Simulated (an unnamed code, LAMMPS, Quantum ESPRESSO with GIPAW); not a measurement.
# 29Si and 11B NMR of a model of amorphous boron-doped silica, part 2 of 4

LAMMPS, the unnamed code and Quantum ESPRESSO with GIPAW; PBE.

So far: Melt and quench; Relaxation by DFT.

## (3) Electric field gradients

Quadrupolar couplings follow from the ground-state density, with its shape near the nuclei restored by PAW, so they come from a single point.

This step: DFT, PBE, plane waves, PAW, scalar-relativistic, field gradients; PAW set soft_1, on the relaxed atoms.

Contents of input.yaml:

```yaml
crystal:
  lattice:
    - [8.94005907, 0.22198762, -0.0977539]
    - [0.22198762, 8.31874125, -0.09749424]
    - [-0.0977539, -0.09749424, 8.15736533]
  atoms:
    - { symbol: Si, position: [0.84599095, 0.87956373, 0.43916194] }
    - { symbol: Si, position: [0.07192302, 0.96917659, 0.20855218] }
[... 35 atom lines left out ...]
    - { symbol: O, position: [0.15745838, 0.88284387, 0.05256208] }
    - { symbol: O, position: [0.40398947, 0.80842166, 0.87020336] }
    - { symbol: O, position: [0.62956065, 0.12342745, 0.75478985] }
    - { symbol: O, position: [0.00963674, 0.36011213, 0.96525978] }
    - { symbol: O, position: [0.04070219, 0.6013896, 0.78117228] }
    - { symbol: O, position: [0.68120961, 0.81312609, 0.39221373] }
  symmetry: { detect: false }
kpoints:
  mp_grid: { grid: [2, 2, 2] }
scf:
  occupations: { method: fixed }
hamiltonian:
  xc: pbe
  pseudopotentials: { kind: paw, frozen_core: stored, paw: { folder: soft_1 } }
output:
  forces: true
  stress: true
  efg: { quadrupole_moments_barn: { B: 0.04059, O: -0.02558 } }
  write_density: true
  write_potential: true
  elf: true
  volumetric_format: npy
```

The run is started by

```sh
$ dft run input.yaml --threads 5 --pin off --max-ram 12800MiB --backend cpu --events-out ev --progress --plain --runs-dir out
```

Log:

```text
[... set-up, SCF cycles and energies left out ...]
--- PAW observables at the nuclei: V_zz in 10²¹ V/m², potentials from the cell's mean, atoms counted from 1 ---
  atom   1  Si V_zz =    -1.090796   η = 0.3924   by run symmetry: not_imposed
            electrostatic potential = -1352.544657 V   contact ρ = none
  atom   2  Si V_zz =    -1.672541   η = 0.9733   by run symmetry: not_imposed
            electrostatic potential = -1353.001486 V   contact ρ = none
  atom   3  Si V_zz =    -0.544811   η = 0.3498   by run symmetry: not_imposed
            electrostatic potential = -1352.601113 V   contact ρ = none
  atom   4  Si V_zz =    -1.468106   η = 0.9790   by run symmetry: not_imposed
            electrostatic potential = -1352.826905 V   contact ρ = none
  atom   5  Si V_zz =    -1.121122   η = 0.7429   by run symmetry: not_imposed
            electrostatic potential = -1353.066314 V   contact ρ = none
  atom   6  Si V_zz =    -1.520049   η = 0.4276   by run symmetry: not_imposed
            electrostatic potential = -1352.788933 V   contact ρ = none
  atom   7  Si V_zz =    +0.548382   η = 0.6672   by run symmetry: not_imposed
            electrostatic potential = -1352.667092 V   contact ρ = none
  atom   8  Si V_zz =    +2.852486   η = 0.4539   by run symmetry: not_imposed
            electrostatic potential = -1352.521586 V   contact ρ = none
  atom   9  Si V_zz =    +3.764192   η = 0.2211   by run symmetry: not_imposed
            electrostatic potential = -1352.406492 V   contact ρ = none
  atom  10  Si V_zz =    +1.807177   η = 0.1896   by run symmetry: not_imposed
            electrostatic potential = -1352.415547 V   contact ρ = none
  atom  11  Si V_zz =    +2.425480   η = 0.2715   by run symmetry: not_imposed
            electrostatic potential = -1352.845344 V   contact ρ = none
  atom  12  B  V_zz =    +2.575124   η = 0.0719   by run symmetry: not_imposed   C_q = +2.5274 MHz
            electrostatic potential = -318.101447 V   contact ρ = none
  atom  13  B  V_zz =    +2.577155   η = 0.1137   by run symmetry: not_imposed   C_q = +2.5294 MHz
            electrostatic potential = -318.086406 V   contact ρ = none
  atom  14  B  V_zz =    +2.410836   η = 0.1345   by run symmetry: not_imposed   C_q = +2.3661 MHz
            electrostatic potential = -318.204423 V   contact ρ = none
  atom  15  B  V_zz =    +2.367137   η = 0.0922   by run symmetry: not_imposed   C_q = +2.3233 MHz
            electrostatic potential = -318.141126 V   contact ρ = none
  atom  16  O  V_zz =   +10.276221   η = 0.1485   by run symmetry: not_imposed   C_q = -6.3561 MHz
            electrostatic potential = -617.527614 V   contact ρ = none
  atom  17  O  V_zz =   +10.795971   η = 0.6242   by run symmetry: not_imposed   C_q = -6.6775 MHz
            electrostatic potential = -617.311746 V   contact ρ = none
  atom  18  O  V_zz =    +8.659723   η = 0.2378   by run symmetry: not_imposed   C_q = -5.3562 MHz
            electrostatic potential = -617.696437 V   contact ρ = none
  atom  19  O  V_zz =    +8.635628   η = 0.3729   by run symmetry: not_imposed   C_q = -5.3413 MHz
            electrostatic potential = -617.586465 V   contact ρ = none
  atom  20  O  V_zz =    +9.898847   η = 0.3064   by run symmetry: not_imposed   C_q = -6.1227 MHz
            electrostatic potential = -617.324677 V   contact ρ = none
  atom  21  O  V_zz =   +10.838595   η = 0.3583   by run symmetry: not_imposed   C_q = -6.7039 MHz
            electrostatic potential = -617.357867 V   contact ρ = none
  atom  22  O  V_zz =    +9.211304   η = 0.3711   by run symmetry: not_imposed   C_q = -5.6974 MHz
            electrostatic potential = -617.463451 V   contact ρ = none
  atom  23  O  V_zz =   +11.087639   η = 0.1006   by run symmetry: not_imposed   C_q = -6.8579 MHz
            electrostatic potential = -617.355491 V   contact ρ = none
  atom  24  O  V_zz =    +9.985748   η = 0.2653   by run symmetry: not_imposed   C_q = -6.1764 MHz
            electrostatic potential = -617.440473 V   contact ρ = none
  atom  25  O  V_zz =    +9.098688   η = 0.3169   by run symmetry: not_imposed   C_q = -5.6277 MHz
[...]
atom  26  O  V_zz =   +11.062260   η = 0.3641   by run symmetry: not_imposed   C_q = -6.8422 MHz
[...]
atom  27  O  V_zz =   +10.843410   η = 0.2215   by run symmetry: not_imposed   C_q = -6.7069 MHz
[...]
atom  28  O  V_zz =   +10.788849   η = 0.5358   by run symmetry: not_imposed   C_q = -6.6731 MHz
[...]
atom  29  O  V_zz =    +9.617944   η = 0.2773   by run symmetry: not_imposed   C_q = -5.9489 MHz
[...]
atom  30  O  V_zz =   +11.303292   η = 0.1624   by run symmetry: not_imposed   C_q = -6.9913 MHz
[...]
atom  31  O  V_zz =    +8.823735   η = 0.4994   by run symmetry: not_imposed   C_q = -5.4577 MHz
[...]
atom  32  O  V_zz =   +10.595916   η = 0.3517   by run symmetry: not_imposed   C_q = -6.5538 MHz
[...]
atom  33  O  V_zz =    +8.893079   η = 0.5410   by run symmetry: not_imposed   C_q = -5.5006 MHz
[...]
atom  34  O  V_zz =    +9.252936   η = 0.2679   by run symmetry: not_imposed   C_q = -5.7231 MHz
[...]
atom  35  O  V_zz =   +11.073379   η = 0.0921   by run symmetry: not_imposed   C_q = -6.8491 MHz
[...]
atom  36  O  V_zz =    +9.628159   η = 0.5214   by run symmetry: not_imposed   C_q = -5.9552 MHz
            electrostatic potential = -617.513889 V   contact ρ = none
  atom  37  O  V_zz =   +11.171181   η = 0.5936   by run symmetry: not_imposed   C_q = -6.9096 MHz
            electrostatic potential = -617.311222 V   contact ρ = none
  atom  38  O  V_zz =   +10.970448   η = 0.0459   by run symmetry: not_imposed   C_q = -6.7855 MHz
            electrostatic potential = -617.358074 V   contact ρ = none
  atom  39  O  V_zz =   +11.616852   η = 0.1330   by run symmetry: not_imposed   C_q = -7.1853 MHz
            electrostatic potential = -617.307381 V   contact ρ = none
  atom  40  O  V_zz =   +10.447527   η = 0.3572   by run symmetry: not_imposed   C_q = -6.4620 MHz
            electrostatic potential = -617.333252 V   contact ρ = none
  atom  41  O  V_zz =   +11.172095   η = 0.6363   by run symmetry: not_imposed   C_q = -6.9102 MHz
            electrostatic potential = -617.408609 V   contact ρ = none
  atom  42  O  V_zz =   +11.075684   η = 0.4364   by run symmetry: not_imposed   C_q = -6.8506 MHz
            electrostatic potential = -617.484743 V   contact ρ = none
  atom  43  O  V_zz =   +11.000157   η = 0.1141   by run symmetry: not_imposed   C_q = -6.8038 MHz
            electrostatic potential = -617.425343 V   contact ρ = none
--- Band table (eV; the first three rows and the last of 8) ---
[...]
```

Run time: 20 s. Hardware: 5 threads of Intel Xeon at 2.30GHz, shared host; peak memory 2.5 GiB.

The largest coupling is 7.2 MHz, on O39 (bridging Si-O-Si).

## (4) Ground state in pw.x

gipaw.x reads the ground state of pw.x, so the SCF is repeated there with files that carry the core reconstruction and a tight threshold. One k-point at (¼, ¼, ¼) stands for the zone, which converges faster than Γ at the same cost.

A patched development version of Quantum ESPRESSO. The PAW files were made with ld1.x from the pslibrary 1.0.0 recipes, with GIPAW reconstruction switched on.

Contents of scf.in:

```
&control
  calculation = 'scf'
  prefix = 'x'
  outdir = './tmp/'
  pseudo_dir = './'
/
&system
  ibrav = 0
  nat = 43
  ntyp = 3
  ecutwfc = 50
  ecutrho = 330
  nbnd = 112
  nosym = .true.
/
&electrons
  conv_thr = 1.0d-09
  mixing_beta = 0.7
  electron_maxstep = 100
/
ATOMIC_SPECIES
  Si 28.085 Si.pbe-n-kjpaw_psl.1.0.0-gipaw.UPF
  B 10.810 B.pbe-n-kjpaw_psl.1.0.0-gipaw.UPF
  O 15.999 O.pbe-n-kjpaw_psl.1.0.0-gipaw.UPF
CELL_PARAMETERS angstrom
  8.94005907 0.22198762 -0.09775390
  0.22198762 8.31874125 -0.09749424
  -0.09775390 -0.09749424 8.15736533
ATOMIC_POSITIONS crystal
  Si 0.84599095 0.87956373 0.43916194
  Si 0.07192302 0.96917659 0.20855218
  Si 0.24254872 0.90703233 0.88032506
  Si 0.40647685 0.54518343 0.12831371
  Si 0.32516824 0.00721545 0.44426966
  Si 0.51664719 0.20426618 0.24952663
  Si 0.13600038 0.46839542 0.88900284
  Si 0.57485421 0.73040014 0.89796557
  Si 0.70766285 0.19297145 0.59011033
  Si 0.69925650 0.07017749 0.93636778
  Si 0.52503194 0.72700216 0.42302779
  B 0.66317087 0.52092305 0.63290628
  B 0.97503465 0.21508772 1.02472718
  B 0.27107637 0.20281271 0.73154995
  B 0.03750910 0.73680578 0.68904536
  O 0.42524273 0.37236980 0.21379018
  O 0.74819228 0.37823962 0.64598434
  O 0.16393887 0.94916364 0.38124234
  O 0.40034176 0.06336566 0.27456728
  O 0.26496700 0.09975992 0.86064095
  O 0.83911814 0.05750658 0.53580169
  O 0.56863473 0.55020629 0.49989760
  O 0.24602031 0.54948998 0.02781603
  O 0.13277825 0.85739709 0.72625833
  O 0.55182886 0.57777433 0.01664121
  O 0.93674914 0.75095428 0.55908646
  O 0.67971544 0.87714192 0.95762199
  O 0.66811298 0.64364710 0.74852245
  O 0.41308775 0.68944642 0.26719900
  O 0.60559880 0.21297196 0.42453124
  O 0.04301343 0.16071295 0.16695129
  O 0.30537112 0.15607806 0.57479538
  O 0.42475552 0.86034747 0.52992399
  O 0.91631550 0.88847945 0.25554922
  O 0.61959149 0.16380516 0.09103898
  O 0.24215679 0.36389984 0.76042034
  O 0.87362925 0.12029906 0.94121738
  O 0.15745838 0.88284387 0.05256208
  O 0.40398947 0.80842166 0.87020336
  O 0.62956065 0.12342745 0.75478985
  O 0.00963674 0.36011213 0.96525978
  O 0.04070219 0.60138960 0.78117228
  O 0.68120961 0.81312609 0.39221373
K_POINTS crystal
  1
  0.25 0.25 0.25 1
```

The run is started by

```sh
$ mpirun -np 5 pw.x -in scf.in > scf.out
```

Log:

```text
bravais-lattice index     =            0
     lattice parameter (alat)  =      16.9005  a.u.
     unit-cell volume          =    4090.1747 (a.u.)^3
     number of atoms/cell      =           43
     number of atomic types    =            3
     number of electrons       =       224.00
     number of Kohn-Sham states=          112
     kinetic-energy cutoff     =      50.0000  Ry
     charge density cutoff     =     330.0000  Ry
     scf convergence threshold =      1.0E-09
     mixing beta               =       0.7000
     number of iterations used =            8  plain     mixing
     Exchange-correlation= SLA-PW-PBX-PBC
                           (   1   4   3   4   0   0   0)
[...]
Si                4.00    28.08500     Si( 1.00)
     B                 3.00    10.81000     B ( 1.00)
     O                 6.00    15.99900     O ( 1.00)

     No symmetry found
[...]
number of k points=     1
[...]
Dense  grid:   414071 G-vectors     FFT dimensions: ( 100,  96,  90)

     Smooth grid:   195345 G-vectors     FFT dimensions: (  80,  72,  72)

     Check: negative core charge=   -0.000003

     Initial potential from superposition of free atoms

     starting charge     223.9927, renormalised to     224.0000
     Starting wfcs are  172 randomized atomic wfcs

     Self-consistent Calculation

     iteration #  1     ecut=    50.00 Ry     beta= 0.70
     Davidson diagonalization with overlap
     ethr =  1.00E-02,  avg # of iterations =  2.0

     negative rho (up, down):  7.898E-05 0.000E+00

     total energy              =   -1721.90386496 Ry
     estimated scf accuracy    <      12.85174425 Ry

     iteration #  2     ecut=    50.00 Ry     beta= 0.70
     Davidson diagonalization with overlap
     ethr =  5.74E-03,  avg # of iterations =  7.0

     negative rho (up, down):  9.445E-05 0.000E+00

     total energy              =   -1729.70768333 Ry
     estimated scf accuracy    <       4.32024149 Ry

     iteration #  3     ecut=    50.00 Ry     beta= 0.70
     Davidson diagonalization with overlap
     ethr =  1.93E-03,  avg # of iterations =  2.0

     negative rho (up, down):  1.084E-05 0.000E+00

     total energy              =   -1729.53084111 Ry
     estimated scf accuracy    <       1.35122287 Ry

     iteration #  4     ecut=    50.00 Ry     beta= 0.70
     Davidson diagonalization with overlap
     ethr =  6.03E-04,  avg # of iterations =  5.0

     negative rho (up, down):  1.158E-04 0.000E+00

     total energy              =   -1730.52518479 Ry
     estimated scf accuracy    <       0.29643724 Ry

     iteration #  5     ecut=    50.00 Ry     beta= 0.70
     Davidson diagonalization with overlap
     ethr =  1.32E-04,  avg # of iterations =  5.0

     negative rho (up, down):  2.372E-04 0.000E+00

     total energy              =   -1730.65769037 Ry
     estimated scf accuracy    <       0.01227295 Ry

     iteration #  6     ecut=    50.00 Ry     beta= 0.70
     Davidson diagonalization with overlap
     ethr =  5.48E-06,  avg # of iterations = 13.0

     negative rho (up, down):  2.030E-04 0.000E+00

     total energy              =   -1730.67939866 Ry
     estimated scf accuracy    <       0.16630182 Ry

[...]
total energy              =   -1730.68181228 Ry
[...]
iteration # 24     ecut=    50.00 Ry     beta= 0.70
     Davidson diagonalization with overlap
     ethr =  2.82E-12,  avg # of iterations =  2.0

     negative rho (up, down):  2.931E-04 0.000E+00

     total energy              =   -1730.68181228 Ry
     estimated scf accuracy    <          1.0E-09 Ry

     iteration # 25     ecut=    50.00 Ry     beta= 0.70
     Davidson diagonalization with overlap
     ethr =  4.61E-13,  avg # of iterations =  8.0

     negative rho (up, down):  2.931E-04 0.000E+00

     total energy              =   -1730.68181229 Ry
     estimated scf accuracy    <          1.3E-09 Ry

     iteration # 26     ecut=    50.00 Ry     beta= 0.70
     Davidson diagonalization with overlap
     ethr =  4.61E-13,  avg # of iterations =  1.0

     negative rho (up, down):  2.931E-04 0.000E+00

     End of self-consistent calculation
     [one-electron energies left out]

!    total energy              =   -1730.68181229 Ry
     total all-electron energy =    -10798.156550 Ry
     estimated scf accuracy    <          7.9E-10 Ry

     The total energy is the sum of the following terms:
     one-electron contribution =    -753.16998366 Ry
     hartree contribution      =     490.74357933 Ry
     xc contribution           =    -293.10989772 Ry
     ewald contribution        =    -495.04085259 Ry
     one-center paw contrib.   =    -680.10465765 Ry

     convergence has been achieved in  26 iterations
[...]
JOB DONE.
```

[end of part 2 of 4]

[Banner, clock, file and message-heading lines were taken out of the pw.x and gipaw.x logs.]

[Logs are printed without paths, hosts, clocks, repeated set-up lines and the standing remarks that a program may print on its own settings, such as how far it seeks lower states.]

[Hosts, paths, dates, database ids (printed as entryN), source tags and the programs' standing remarks are cut or masked in the printed files.]

[Where a shifted k mesh is named, it is that of the shielding runs; field gradients and relaxations by the unnamed code can have run on the unshifted mesh.]

[This study's Quantum ESPRESSO runs used a patched development version (8.0dev).]
